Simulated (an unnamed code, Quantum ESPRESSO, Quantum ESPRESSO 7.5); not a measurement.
**Charging Y(0001), 4 layers, one monolayer of Li on fcc sites**

How does the Fermi level of Y(0001), 4 layers, one monolayer of Li on fcc sites move as charge is added against a counter-electrode?

Main program and level: Quantum ESPRESSO 7.5; plane-wave DFT, PBE, GBRV ultrasoft pseudopotentials (geometry by the unnamed code with PAW datasets; geometry under PBE).

### Step 1. Starting point

The cell holds 5 atoms: 4 Y and 1 Li. Its edges and angles: a = 3.650 Å, b = 3.650 Å, c = 26.601 Å, α = 90.0°, β = 90.0°, γ = 60.0°. It derives from Y. Vacuum lies along c.

As a file:

```
CELL_PARAMETERS angstrom
3.65000 0.00000 0.00000
1.82500 3.16099 0.00000
0.00000 0.00000 26.60122
ATOMIC_POSITIONS crystal
Y 0.66667 0.66667 0.29322
Y 0.00000 0.00000 0.40100
Y 0.66667 0.66667 0.50878
Y 0.00000 0.00000 0.61656
Li 0.33333 0.33333 0.70609
```

### Step 2. Relaxation with the unnamed code

A relaxation in the unnamed code fixes the structure of this slab for the runs on it.

The input, input.yaml:

```yaml
crystal:
  lattice:
    - [3.65, 0.0, 0.0]
    - [1.825, 3.1609927238, 0.0]
    - [0.0, 0.0, 26.601225]
  atoms:
    - { symbol: "Y", position: [0.6666666667, 0.6666666667, 0.2932195792] }
    - { symbol: "Y", position: [0.0, 0.0, 0.4009993901] }
    - { symbol: "Y", position: [0.6666666667, 0.6666666667, 0.508779201] }
    - { symbol: "Y", position: [0.0, 0.0, 0.6165590119] }
    - { symbol: Li, position: [0.3333333333, 0.3333333333, 0.7060851568] }
kpoints:
  mp_grid: { grid: [6, 6, 1] }
hamiltonian:
  xc: pbe
scf:
  occupations: { method: fermi_dirac, width: 0.1 }
  convergence: { dr2_threshold: 1.0e-08 }
efield:
  axis: 3
  dipole_correction: true
  ramp_position: 0.97
  ramp_width: 0.04
relax:
  f_tol: 0.01
  constraints: [{ sites: [0, 1] }]
output:
  write_potential: true
  write_density: true
  volumetric_format: npy
```

Run with:

```bash
> dft run input.yaml --threads 4 --pin off --max-ram 8192MiB --backend cpu --events-out ev --progress --plain --runs-dir out
```

Numbers of over 12 decimals in the logs are rounded to 6 here.

Output:

```text
Engine: dft, aarch64-unknown-linux-gnu
Pseudopotentials: kind: paw
Pseudopotential: Y, paw, valence charge 11, recommended cutoff 420 eV (normal), Y.paw
Pseudopotential: Li, paw, valence charge 3, recommended cutoff 420 eV (normal), Li.paw
Functional definition: PBE
  parameter kappa = 0.804
  parameter beta = 0.066725
  exchange = pbe_x(kappa = kappa, mu = beta*pi^2/3)
  correlation = pbe_c(beta = beta)
Crystal: 5 atoms, lattice volume = 306.915 Å³
Basis set: ecut = 420 eV, 5921 PW (Γ), exchange–correlation on 50×50×360 points (8 copies of the dense FFT grid, shifted against one another)
Bands: 29, of which v1, the nominal top of the filled ones, is band 24 counted from 1 (23 counted from 0)
Symmetry: 6 space group operations
Space group: P3m1 (ITA 156), of the structure as read, at distance tolerance 6.7e-5 Å
k-points: 7 of 36 (time reversal used)
Non-local potential: Y, projectors of the file, l = 0: 3, l = 1: 2, l = 2: 2, l = 3: 1
Non-local potential: Li, projectors of the file, l = 0: 3, l = 1: 2, l = 2: 1
PAW form: soft (Blöchl's): semilocal exchange-correlation on the pseudo side does not see the compensation charge
PAW one-centre angular grid: Y, 590 points (default); XC on 64 Gauss nodes
PAW one-centre angular grid: Li, 110 points (default); XC on 64 Gauss nodes
Initial density: superposition of atomic densities (neutral atoms: chi_scale 0, normalization atom), corrected by the library's trained network
Initial wavefunctions: pseudopotential atomic-orbital guess
Functional: x = pbe(κ = 0.804, μ = 0.219515), c = pbe(β = 0.066725)
SCF iter   1: F=—  HF=-15598.344940 eV  |F-HF|=—  |Δ(HF+E_count)|=         —  Δρ=3.68e-3  dr2=2.16e0  ethr=1.77e-3  p=0.056 e·Å  D=3.27e-2 V/Å  ΔV_dip=-0.87 eV  dr2_dipole=8.06e-1  V_vac-E_F(+/−)=2.14/3.00 eV  ⟨swp⟩=7.7  Hψ=2147  notcnv=0
efield: sawtooth ramp at fractional position 0.9700 (set: `efield.ramp_position`, or a place that a band, a saddle search or an elastic batch's reference lends), width 0.0400; the density the first Hamiltonian is built on has a dipole p = 0.056 e·Å; the dipole correction subtracts the counter field D = 3.27e-2 V/Å, which shifts the + side's vacuum level by -0.87 eV against the − side's; the planar-averaged density in the ramp window peaks in size at 1.0e-4 e/Å³
automatic band count: the SCF goes on with 34 bands, as 29 were too few: the levels above may hold too much charge
preconditioner: auto → LDOS  [metal: Δε(μ)=0.029 eV  Ē_g=2.600 eV  σ=0.100 eV  W_gap=0.07  n_scr=22 (ndim 8)  ℏωp=7.6 eV  f_vac=0.435  D(μ)=9.13/eV (n_scr^D=84)  β→1.0]
SCF iter   2: F=—  HF=-15598.299276 eV  |F-HF|=—  |Δ(HF+E_count)|=   4.57e-2  Δρ=1.50e-3  dr2=7.84e-2  ethr=1.77e-3  p=0.011 e·Å  D=6.54e-3 V/Å  ΔV_dip=-0.17 eV  dr2_dipole=4.46e-2  V_vac-E_F(+/−)=3.07/3.24 eV  ⟨swp⟩=2.0  Hψ=308  notcnv=0
SCF iter   3: F=—  HF=-15598.296610 eV  |F-HF|=—  |Δ(HF+E_count)|=   2.67e-3  Δρ=4.75e-4  dr2=9.80e-3  ethr=1.67e-4  p=0.031 e·Å  D=1.84e-2 V/Å  ΔV_dip=-0.49 eV  dr2_dipole=1.01e-3  V_vac-E_F(+/−)=2.79/3.28 eV  ⟨swp⟩=1.9  Hψ=263  notcnv=0
SCF iter   4: F=—  HF=-15598.296488 eV  |F-HF|=—  |Δ(HF+E_count)|=   1.22e-4  Δρ=1.65e-4  dr2=4.90e-4  ethr=2.09e-5  p=0.033 e·Å  D=1.94e-2 V/Å  ΔV_dip=-0.52 eV  dr2_dipole=3.56e-5  V_vac-E_F(+/−)=2.81/3.33 eV  ⟨swp⟩=1.0  Hψ=238  notcnv=0
SCF iter   5: F=—  HF=-15598.296487 eV  |F-HF|=—  |Δ(HF+E_count)|=   6.62e-7  Δρ=7.14e-5  dr2=5.55e-5  ethr=1.04e-6  p=0.034 e·Å  D=2.00e-2 V/Å  ΔV_dip=-0.53 eV  dr2_dipole=1.72e-5  V_vac-E_F(+/−)=2.82/3.35 eV  ⟨swp⟩=2.7  Hψ=361  notcnv=0
SCF iter   6: F=—  HF=-15598.296496 eV  |F-HF|=—  |Δ(HF+E_count)|=   8.82e-6  Δρ=2.39e-5  dr2=5.65e-6  ethr=1.18e-7  p=0.035 e·Å  D=2.04e-2 V/Å  ΔV_dip=-0.54 eV  dr2_dipole=1.47e-9  V_vac-E_F(+/−)=2.82/3.36 eV  ⟨swp⟩=2.4  Hψ=376  notcnv=0
SCF iter   7: F=—  HF=-15598.296550 eV  |F-HF|=—  |Δ(HF+E_count)|=   5.39e-5  Δρ=1.09e-5  dr2=1.10e-6  ethr=1.20e-8  p=0.035 e·Å  D=2.06e-2 V/Å  ΔV_dip=-0.55 eV  dr2_dipole=3.11e-9  V_vac-E_F(+/−)=2.82/3.37 eV  ⟨swp⟩=2.0  Hψ=367  notcnv=0
SCF iter   8: F=—  HF=-15598.296550 eV  |F-HF|=—  |Δ(HF+E_count)|=   9.13e-9  Δρ=3.67e-6  dr2=2.11e-7  ethr=2.34e-9  p=0.035 e·Å  D=2.06e-2 V/Å  ΔV_dip=-0.55 eV  dr2_dipole=3.49e-8  V_vac-E_F(+/−)=2.82/3.37 eV  ⟨swp⟩=2.0  Hψ=316  notcnv=0
SCF iter   9: F=—  HF=-15598.296550 eV  |F-HF|=—  |Δ(HF+E_count)|=   3.18e-9  Δρ=1.27e-6  dr2=3.83e-8  ethr=4.49e-10  p=0.035 e·Å  D=2.07e-2 V/Å  ΔV_dip=-0.55 eV  dr2_dipole=1.10e-8  V_vac-E_F(+/−)=2.82/3.37 eV  ⟨swp⟩=2.6  Hψ=367  notcnv=0
SCF iter  10: F=-15598.296550 eV  HF=-15598.296550 eV  |F-HF|=2.59e-9  |Δ(HF+E_count)|=  2.18e-10  Δρ=4.26e-7  dr2=2.71e-9  ethr=2.13e-11  p=0.035 e·Å  D=2.07e-2 V/Å  ΔV_dip=-0.55 eV  dr2_dipole=7.82e-10  V_vac-E_F(+/−)=2.82/3.37 eV  ⟨swp⟩=8.1  Hψ=1254  notcnv=0
SCF 1 converged in 10 iterations: F = -15598.296550 eV  dr2 = 2.71e-9
  greatest PAW one-centre occupation: 1.000 electrons in one spin orbital (limit 2), on the Li atom at site 4 (counted from 0), in its partial waves of l = 0
relax step   1: F+E_penalty+E_count = -15598.29655015 eV  Δ(F+E_penalty+E_count) = +0.000e0 eV  max|allowed force component| = 4.802e-1 eV/Å  Δτ_max = 0.0000 Å  (10 SCF iters, accepted)
Bands: 34, of which v1, the nominal top of the filled ones, is band 24 counted from 1 (23 counted from 0)
Initial density: handed on by an earlier stage of this run
Initial wavefunctions: those handed on with the density
SCF iter   1: F=—  HF=-15598.409276 eV  |F-HF|=—  |Δ(HF+E_count)|=         —  Δρ=5.05e-3  dr2=2.35e0  ethr=3.10e-3  p=0.035 e·Å  D=2.07e-2 V/Å  ΔV_dip=-0.55 eV  dr2_dipole=8.74e-1  V_vac-E_F(+/−)=2.81/3.36 eV  ⟨swp⟩=3.4  Hψ=601  notcnv=0
efield: sawtooth ramp at fractional position 0.9700 (set: `efield.ramp_position`, or a place that a band, a saddle search or an elastic batch's reference lends), width 0.0400; the density the first Hamiltonian is built on has a dipole p = 0.035 e·Å; the dipole correction subtracts the counter field D = 2.07e-2 V/Å, which shifts the + side's vacuum level by -0.55 eV against the − side's; the planar-averaged density in the ramp window peaks in size at 2.4e-6 e/Å³
preconditioner: auto → LDOS  [metal: Δε(μ)=0.101 eV  Ē_g=2.623 eV  σ=0.100 eV  W_gap=0.25  n_scr=22 (ndim 8)  ℏωp=7.6 eV  f_vac=0.427  D(μ)=8.24/eV (n_scr^D=72)  β→1.0]
SCF iter   2: F=—  HF=-15598.341203 eV  |F-HF|=—  |Δ(HF+E_count)|=   6.81e-2  Δρ=1.70e-3  dr2=9.74e-2  ethr=3.10e-3  p=0.045 e·Å  D=2.63e-2 V/Å  ΔV_dip=-0.70 eV  dr2_dipole=3.13e-2  V_vac-E_F(+/−)=2.67/3.37 eV  ⟨swp⟩=1.7  Hψ=299  notcnv=0
[...]
SCF iter   5: F=—  HF=-15598.342688 eV  |F-HF|=—  |Δ(HF+E_count)|=   2.67e-5  Δρ=5.07e-5  dr2=5.00e-5  ethr=3.73e-6  p=0.044 e·Å  D=2.61e-2 V/Å  ΔV_dip=-0.69 eV  dr2_dipole=1.27e-7  V_vac-E_F(+/−)=2.67/3.37 eV  ⟨swp⟩=1.1  Hψ=247  notcnv=0
SCF iter   6: F=—  HF=-15598.342702 eV  |F-HF|=—  |Δ(HF+E_count)|=   1.42e-5  Δρ=1.27e-5  dr2=1.98e-6  ethr=1.06e-7  p=0.044 e·Å  D=2.62e-2 V/Å  ΔV_dip=-0.70 eV  dr2_dipole=3.24e-8  V_vac-E_F(+/−)=2.67/3.37 eV  ⟨swp⟩=2.0  Hψ=258  notcnv=0
SCF iter   7: F=—  HF=-15598.342759 eV  |F-HF|=—  |Δ(HF+E_count)|=   5.66e-5  Δρ=4.70e-6  dr2=1.83e-7  ethr=4.21e-9  p=0.044 e·Å  D=2.61e-2 V/Å  ΔV_dip=-0.69 eV  dr2_dipole=6.53e-8  V_vac-E_F(+/−)=2.67/3.37 eV  ⟨swp⟩=2.6  Hψ=363  notcnv=0
SCF iter   8: F=—  HF=-15598.342759 eV  |F-HF|=—  |Δ(HF+E_count)|=   2.21e-8  Δρ=1.74e-6  dr2=3.74e-8  ethr=3.90e-10  p=0.044 e·Å  D=2.61e-2 V/Å  ΔV_dip=-0.69 eV  dr2_dipole=1.35e-8  V_vac-E_F(+/−)=2.67/3.37 eV  ⟨swp⟩=1.7  Hψ=271  notcnv=0
SCF iter   9: F=-15598.342759 eV  HF=-15598.342759 eV  |F-HF|=1.44e-9  |Δ(HF+E_count)|=   1.92e-9  Δρ=3.47e-7  dr2=7.94e-10  ethr=2.13e-11  p=0.044 e·Å  D=2.61e-2 V/Å  ΔV_dip=-0.69 eV  dr2_dipole=1.06e-11  V_vac-E_F(+/−)=2.67/3.37 eV  ⟨swp⟩=8.4  Hψ=1371  notcnv=0
SCF 3 converged in 9 iterations: F = -15598.342759 eV  dr2 = 7.94e-10
relax step   3: F+E_penalty+E_count = -15598.34275862 eV  Δ(F+E_penalty+E_count) = -2.196e-3 eV  max|allowed force component| = 1.368e-1 eV/Å  Δτ_max = 0.1739 Å  (9 SCF iters, accepted)
[...]
relax step   4: F+E_penalty+E_count = -15598.34703567 eV  Δ(F+E_penalty+E_count) = -4.277e-3 eV  max|allowed force component| = 1.373e-2 eV/Å  Δτ_max = 0.0797 Å  (8 SCF iters, accepted)
SCF iter   1: F=—  HF=-15598.347088 eV  |F-HF|=—  |Δ(HF+E_count)|=         —  Δρ=1.84e-4  dr2=2.98e-3  ethr=4.11e-5  p=0.045 e·Å  D=2.65e-2 V/Å  ΔV_dip=-0.70 eV  dr2_dipole=5.20e-4  V_vac-E_F(+/−)=2.66/3.37 eV  ⟨swp⟩=1.9  Hψ=396  notcnv=0
efield: sawtooth ramp at fractional position 0.9700 (set: `efield.ramp_position`, or a place that a band, a saddle search or an elastic batch's reference lends), width 0.0400; the density the first Hamiltonian is built on has a dipole p = 0.045 e·Å; the dipole correction subtracts the counter field D = 2.65e-2 V/Å, which shifts the + side's vacuum level by -0.70 eV against the − side's; the planar-averaged density in the ramp window peaks in size at 3.9e-6 e/Å³
preconditioner: auto → LDOS  [metal: Δε(μ)=0.101 eV  Ē_g=2.608 eV  σ=0.100 eV  W_gap=0.25  n_scr=22 (ndim 8)  ℏωp=7.6 eV  f_vac=0.428  D(μ)=8.66/eV (n_scr^D=72)  β→1.0]
SCF iter   2: F=—  HF=-15598.347019 eV  |F-HF|=—  |Δ(HF+E_count)|=   6.90e-5  Δρ=6.46e-5  dr2=5.98e-5  ethr=6.35e-6  p=0.045 e·Å  D=2.67e-2 V/Å  ΔV_dip=-0.71 eV  dr2_dipole=4.14e-6  V_vac-E_F(+/−)=2.66/3.37 eV  ⟨swp⟩=1.0  Hψ=294  notcnv=0
SCF iter   3: F=—  HF=-15598.347019 eV  |F-HF|=—  |Δ(HF+E_count)|=   5.95e-7  Δρ=2.96e-5  dr2=2.36e-5  ethr=1.27e-7  p=0.045 e·Å  D=2.65e-2 V/Å  ΔV_dip=-0.70 eV  dr2_dipole=1.36e-6  V_vac-E_F(+/−)=2.66/3.37 eV  ⟨swp⟩=2.1  Hψ=300  notcnv=0
SCF iter   4: F=—  HF=-15598.347023 eV  |F-HF|=—  |Δ(HF+E_count)|=   3.96e-6  Δρ=1.18e-5  dr2=4.07e-6  ethr=5.02e-8  p=0.045 e·Å  D=2.65e-2 V/Å  ΔV_dip=-0.71 eV  dr2_dipole=2.55e-7  V_vac-E_F(+/−)=2.66/3.37 eV  ⟨swp⟩=1.0  Hψ=238  notcnv=0
SCF iter   5: F=—  HF=-15598.347074 eV  |F-HF|=—  |Δ(HF+E_count)|=   5.08e-5  Δρ=3.04e-6  dr2=1.30e-7  ethr=8.67e-9  p=0.045 e·Å  D=2.65e-2 V/Å  ΔV_dip=-0.70 eV  dr2_dipole=1.19e-9  V_vac-E_F(+/−)=2.66/3.37 eV  ⟨swp⟩=1.0  Hψ=238  notcnv=0
SCF iter   6: F=—  HF=-15598.347074 eV  |F-HF|=—  |Δ(HF+E_count)|=   3.49e-9  Δρ=9.93e-7  dr2=1.40e-8  ethr=2.77e-10  p=0.045 e·Å  D=2.65e-2 V/Å  ΔV_dip=-0.70 eV  dr2_dipole=4.47e-10  V_vac-E_F(+/−)=2.66/3.37 eV  ⟨swp⟩=2.0  Hψ=286  notcnv=0
SCF iter   7: F=-15598.347074 eV  HF=-15598.347074 eV  |F-HF|=8.44e-10  |Δ(HF+E_count)|=   1.48e-9  Δρ=2.81e-7  dr2=6.65e-10  ethr=2.13e-11  p=0.045 e·Å  D=2.65e-2 V/Å  ΔV_dip=-0.70 eV  dr2_dipole=1.93e-12  V_vac-E_F(+/−)=2.66/3.37 eV  ⟨swp⟩=8.0  Hψ=1323  notcnv=0
SCF 5 converged in 7 iterations: F = -15598.347074 eV  dr2 = 6.65e-10
relax step   5: F+E_penalty+E_count = -15598.34707402 eV  Δ(F+E_penalty+E_count) = -3.835e-5 eV  max|allowed force component| = 1.030e-3 eV/Å  Δτ_max = 0.0060 Å  (7 SCF iters, accepted)
NSCF: frozen V_eff on 7 k-points
the band table was solved once a step of the walk had ended and its energy, with any forces and stress, was formed, with the checks that follow a solve (1083 applications of the Hamiltonian). They found nothing against the state; the energy, forces and stress were not computed again (output.eigenvalues in the input reference)
WARN: The output density's exchange-correlation potential varies sharply where the density is thin. Do not read a vacuum level from v_tot or v_xc, or from such a field of the output density. On a cell that repeats whose density bears no net charge and no dipole along the vacuum's axis use v_es (v_loc + v_h of the components); under efield.dipole_correction with no amplitude use v_es + v_field, which holds any externa [...]
SCF converged after 7 iterations
Free energy (F): -15598.347074 eV
Harris-Foulkes:  -15598.347074 eV  (|F-HF|=8.44e-10)
Internal energy: -15598.066820 eV  (E = F + TS)
E sigma→0 (E₀):  -15598.206947 eV
Entropy (-TS):   -0.280254 eV (-56.051 meV/atom)
Fermi energy:    2.676984 eV
Dipole field:    D = 0.026494 V/Å  (p = 0.044937 e·Å, saw-weighted, corrected)
Work function:   Φ+ = 2.6628 eV   Φ− = 3.3677 eV
Levels:          The Fermi level and band energies are counted from a zero that moves with the ramp; work functions are not
--- Per-component energies (eV) ---
  E_band       = -873.087084
  E_kinetic    = 1235.614686
  E_local      = -24890.363297  (includes V_loc(G=0)·N_el)
  E_nonlocal   = 167.327970
  E_hartree    = 11821.576805
  E_xc         = -699.346516
  E_vxc        = -803.800239  (∫ρ·V_xc dr)
  E_paw        = -11322.352814  (= ΣΔE_a)
  E_vpaw       = -225.639418  (= ΣTr[D̂ρ^β])
  E_aug_tail   = 0.000024  (compensation charges beyond the density's cutoff)
  E_efield     = 0.000595  (sawtooth field / dipole correction)
  E_vefield    = 0.619156  (∫n·V_field dr)
  E_ewald      = 8089.475728
  E_smearing   = -0.280254  (= −TS)
  E_closure    = 0.000000  (closes the sum)
  Σ components = -15598.347074   (vs F -15598.347074, Δ=0.00e0)
--- Forces (eV/Å), atoms counted from 1 ---
  atom   1  Y      0.00000000     0.00000000     0.17828702
  atom   2  Y     -0.00000000    -0.00000000    -0.17742217
  atom   3  Y      0.00000000     0.00000000    -0.00085798
  atom   4  Y      0.00000000    -0.00000000     0.00102364
  atom   5  Li    -0.00000000    -0.00000000    -0.00102961
  max |Σ_I F_I| component: 8.89e-7 eV/Å
--- Band table (eV; the first three rows and the last of 7) ---
  k-point 0: bands = [... 20 lower, 0.5011, 1.2835, 2.8427, 3.3247, 3.4217, 3.8356, 4.2294, 4.2294, ... 6 higher]
  k-point 1: bands = [... 20 lower, 0.9739, 1.6281, 2.8121, 2.9914, 3.2994, 3.5642, 3.6565, 3.8280, ... 6 higher]
  k-point 2: bands = [... 20 lower, 1.6205, 2.0486, 2.3510, 2.6337, 2.8678, 3.0464, 3.4458, 3.8200, ... 6 higher]
  k-point 6: bands = [... 20 lower, 2.1920, 2.2552, 2.4683, 2.5947, 2.8679, 2.8687, 3.0782, 3.1676, ... 6 higher]
--- Relaxed structure (5 steps of the walk, 5 accepted, 0 SCFs on fresh bases) ---
  F+E_penalty+E_count = -15598.34707402 eV   max|allowed force component| = 1.030e-3 eV/Å
  atoms:
    - { symbol: Y, position: [0.666667, 0.666667, 0.2932195792] }
    - { symbol: Y, position: [-1.850371707762447e-17, -1.8503717077624468e-17, 0.400999] }
    - { symbol: Y, position: [0.666667, 0.666667, 0.509435] }
    - { symbol: Y, position: [-1.850371707762447e-17, -1.850371707762447e-17, 0.615378] }
    - { symbol: Li, position: [0.333333, 0.333333, 0.714604] }
```

It took 6.8 s on 4 threads of Arm Neoverse V2, shared host; peak memory 0.65 GiB; 25 s of CPU time.

The steps of the relaxation:

| step | energy less that of the first step (eV) | largest force component (eV/Å) |
| --- | --- | --- |
| 1 | 0.0000 | 0.4802 |
| 2 | -0.0440 | 0.1920 |
| 3 | -0.0462 | 0.1368 |
| 4 | -0.0505 | 0.0137 |
| 5 | -0.0505 | 0.0010 |

The atoms that moved most (Å):

| atom | dx | dy | dz | length |
| --- | --- | --- | --- | --- |
| Li5 | 0.000 | 0.000 | 0.227 | 0.227 |
| Y4 | 0.000 | 0.000 | -0.031 | 0.031 |
| Y3 | 0.000 | 0.000 | 0.017 | 0.017 |

The relaxation lowers the energy by 10 meV an atom. Held were the atoms numbered 1 and 2; the forces quoted are those on the free ones.

This step gave:

```
free energy                     : -15598.3471 eV
energy at zero smearing         : -15598.2069 eV
smearing term TS                : 0.2803 eV
Fermi energy                    : 2.677 eV
symmetry operations             : 6
work function of the upper face : 2.663 eV
work function of the lower face : 3.368 eV
dipole along the normal         : 0.04494 e·Å
```

[end of part 1 of 6]

[Logs are printed without paths, hosts, clocks, repeated set-up lines and the standing remarks that a program may print on its own settings, such as how far it seeks lower states.]

[Hosts, paths, dates, database ids (printed as entryN), source tags and the programs' standing remarks are cut or masked in the printed files.]

[Maps of the electrostatic potential energy from the unnamed code leave out the sawtooth potential of an applied field or a dipole correction, so their vacuum need not be flat; planar profiles and work functions include it.]
